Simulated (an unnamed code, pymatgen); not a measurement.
# SrVPbI: how the pattern answers vacancies on the I site 2

Space group P4/nmm (no. 129, origin choice 1), a = 5.5392 Å, c = 9.3774 Å.

```csv
site,atom,x,y,z
2b,Pb,0,0,1/2
2a,I,0,0,0
2c,Sr,1/2,0,0.2041
2c,V,1/2,0,0.5347
```

A made-up structure: cell and coordinates come from a PBE relaxation of a made-up starting structure.

The pattern is calculated, not measured: kinematic powder X-ray diffraction, neutral independent atoms without anomalous dispersion, Lorentz-polarisation factor of an unpolarised beam without monochromator (pymatgen; isotropic B of 0.45 Å² (Pb), 0.67 Å² (I), 0.57 Å² (Sr) and 0.82 Å² (V)).

Radiation: X-rays of λ = 0.8361 Å; lines of intensity 0.1 or more. Sites are counted in the order of the table. The series: vacancies on the I site 2. At x = 0.3 the mixed sites hold 0.7 I (multiplicity 2), and the other members scale with x.

Line positions don't change along the series; relative intensities do.

| 2θ (°) | hkl | x = 0 | 0.05 | 0.3 |
| --- | --- | --- | --- | --- |
| 5.11 | 001 | 25.4 | 29.9 | 61.2 |
| 10.06 | 101 | 13.1 | 13.5 | 16.3 |
| 10.23 | 002 | 52.0 | 51.7 | 49.6 |
| 12.25 | 110 | 26.6 | 25.7 | 21.1 |
| 13.28 | 111 | 3.3 | 4.3 | 12.4 |
| 13.42 | 102 | 6.0 | 6.2 | 7.4 |
| 15.37 | 003 | 7.5 | 8.3 | 13.5 |
| 15.99 | 112 | 100.0 | 100.0 | 100.0 |
| 17.36 | 200 | 69.3 | 69.9 | 73.2 |
| 17.67 | 103 | 4.7 | 4.8 | 5.8 |
| 18.11 | 201 | 6.2 | 7.2 | 14.2 |
| 19.70 | 113 | 0.3 | 0.1 | <0.1 |
| 20.11 | 211 | 4.7 | 4.8 | 5.8 |
| 20.19 | 202 | 38.3 | 38.1 | 36.7 |
| 20.54 | 004 | 15.9 | 16.0 | 16.3 |
| 22.01 | 212 | 3.1 | 3.2 | 3.9 |
| 22.33 | 104 | 0.6 | 0.6 | 0.7 |
| 23.27 | 203 | 10.2 | 11.2 | 18.1 |
| 23.99 | 114 | 18.3 | 18.1 | 16.9 |
| 24.65 | 220 | 26.2 | 26.4 | 27.7 |
| 24.87 | 213 | 3.4 | 3.6 | 4.3 |
| 25.19 | 221 | 2.6 | 3.0 | 5.8 |
| 25.76 | 005 | <0.1 | <0.1 | 0.2 |
| 26.68 | 301 | 1.0 | 1.1 | 1.3 |
| 26.75 | 222 | 17.1 | 17.0 | 16.4 |
| 27.02 | 204 | 28.9 | 29.0 | 29.7 |
| 27.22 | 105 | 0.2 | 0.2 | 0.2 |
| 27.61 | 310 | 6.7 | 6.5 | 5.6 |
| 28.10 | 311 | 1.4 | 1.8 | 4.3 |
| 28.17 | 302 | 0.7 | 0.8 | 0.9 |
| 28.43 | 214 | 0.6 | 0.6 | 0.8 |
| 28.62 | 115 | 3.6 | 4.0 | 6.9 |
| 29.18 | 223 | 5.2 | 5.8 | 9.3 |
| 29.52 | 312 | 36.9 | 37.0 | 37.2 |

Among lines that reach an intensity of 2 and stay in both lists, at x = 0.3 111 rises most in proportion (3.3 to 12.4) and 110 falls most (26.6 to 21.1). Each list is scaled to its own strongest line, so a change of that line moves all others; ratios of lines are what counts.

Q: Read x from I(111) = 6.91, I(110) = 23.92.

The ratio I(111)/I(110) runs 0.125 at 0, 0.169 at 0.05, 0.588 at 0.3. The sample's 0.289 interpolates to 0.157 on a logarithmic scale of the ratio; the value used was 0.15.

The same ends with neutrons of λ = 1.494 Å (isotropic B of 0.69 Å² (Pb), 1.01 Å² (I), 0.89 Å² (Sr) and 1.51 Å² (V)), 2θ from 5° to 55°, the lines of either list (24 at most); a dash means under 0.1:

```csv
2θ (°),hkl,x = 0,0.3
9.14,001,1.8,7.4
18.02,101,26.9,31.5
18.34,002,10.1,7.8
21.99,110,12.7,9.6
23.86,111,14.2,25.5
24.10,102,4.4,5.1
27.65,003,5.3,8.4
28.78,112,100.0,100.0
31.29,200,44.1,44.2
31.85,103,3.5,4.1
32.67,201,0.6,2.4
35.61,113,-,0.1
36.35,211,13.3,15.6
36.51,202,10.3,8.0
37.16,004,10.3,10.0
39.88,212,3.2,3.8
40.49,104,5.2,6.1
42.24,203,9.3,14.8
43.60,114,14.8,13.1
44.84,220,21.8,21.9
45.26,213,3.5,4.1
45.87,221,0.3,1.3
46.94,005,0.2,-
48.70,301,3.7,4.4
```

Wall times in the study that this comes from, which may hold more runs than are used here (SrVPbI), all on 4 threads of AMD EPYC 9R45 (Zen 5), shared host:

| program | run | level | atoms | k-mesh | cutoff | runs | wall time |
| --- | --- | --- | --- | --- | --- | --- | --- |
| pymatgen | X-ray powder pattern | – | – | – | – | 3 | 0.85 to 0.9 s each |
| pymatgen | neutron powder pattern | – | – | – | – | 1 | 0.89 s |
| unnamed code | cell relaxation | PBE, spin-polarised | 8 | 5×5×3 | 420 eV | 1 | 64 s |

[Logs are printed without paths, hosts, clocks, repeated set-up lines and the standing remarks that a program may print on its own settings, such as how far it seeks lower states.]

[A formula made up here can match a known compound.]
